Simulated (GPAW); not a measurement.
Records of electronic-structure calculations.

```cif
data_gap
_symmetry_space_group_name_H-M 'F-43m'
_symmetry_Int_Tables_number 216
_cell_length_a 5.4510
_cell_length_b 5.4510
_cell_length_c 5.4510
_cell_angle_alpha 90.000
_cell_angle_beta 90.000
_cell_angle_gamma 90.000
_cell_volume 161.97
loop_
_atom_site_label
_atom_site_type_symbol
_atom_site_symmetry_multiplicity
_atom_site_Wyckoff_symbol
_atom_site_fract_x
_atom_site_fract_y
_atom_site_fract_z
_atom_site_occupancy
Ga1 Ga 4 a 0.00000 0.00000 0.00000 1
P1 P 4 c 0.25000 0.75000 0.75000 1
_calc_subject 'Near-edge structure at the P K edge of zinc-blende (GaP)₁₋ₓ(InP)ₓ at x = 0'
_calc_method 'X-ray absorption from dipole matrix elements to empty bands, plane-wave PAW LDA (and 1 further level or step)'
_calc_program 'GPAW 26.7.0'
_calc_settings_of_one_run 'absorber element P, edge K, core hole XCH, cutoff 400 eV, 3×3×3 k-mesh, smearing width 0.04 eV, charge keyword -1 e, hole distance 7.709 Å, k mesh spectrum 4×4×4, empty bands 166, core width tabulated 0.53 eV'
_calc_cost '5 runs, 3.4 min in all on 4 MPI ranks of Arm Neoverse V2, shared host (the runs of this entry)'
_calc_absorber_and_edge 'P K, atom 2 of the ground-state input (counted from 1)'
_calc_surroundings '4 Ga at 2.36 Å (tetrahedral)'
_calc_highest_intensity_below_16_ev '3.8 eV above the zero, height 2.32'
_calc_photon_energy_of_the_zero_with_the_added_terms '2131.5 eV (raw 2147.3 eV; LDA puts this hole about 8 eV below PBE, itself good to a few eV)'
```

[Logs are printed without paths, hosts, clocks, repeated set-up lines and the standing remarks that a program may print on its own settings, such as how far it seeks lower states.]

[Hosts, paths, dates, database ids (printed as entryN), source tags and the programs' standing remarks are cut or masked in the printed files.]

[Lists of maxima count a maximum above −3 eV only where it reaches 4 % of the highest in the window and stands out from its surroundings by 2 % of it (1.5 % where it reaches 55 %); shoulders and weaker maxima are passed over, and of the rest the first, up to two pre-edge ones and the few strongest are named.]
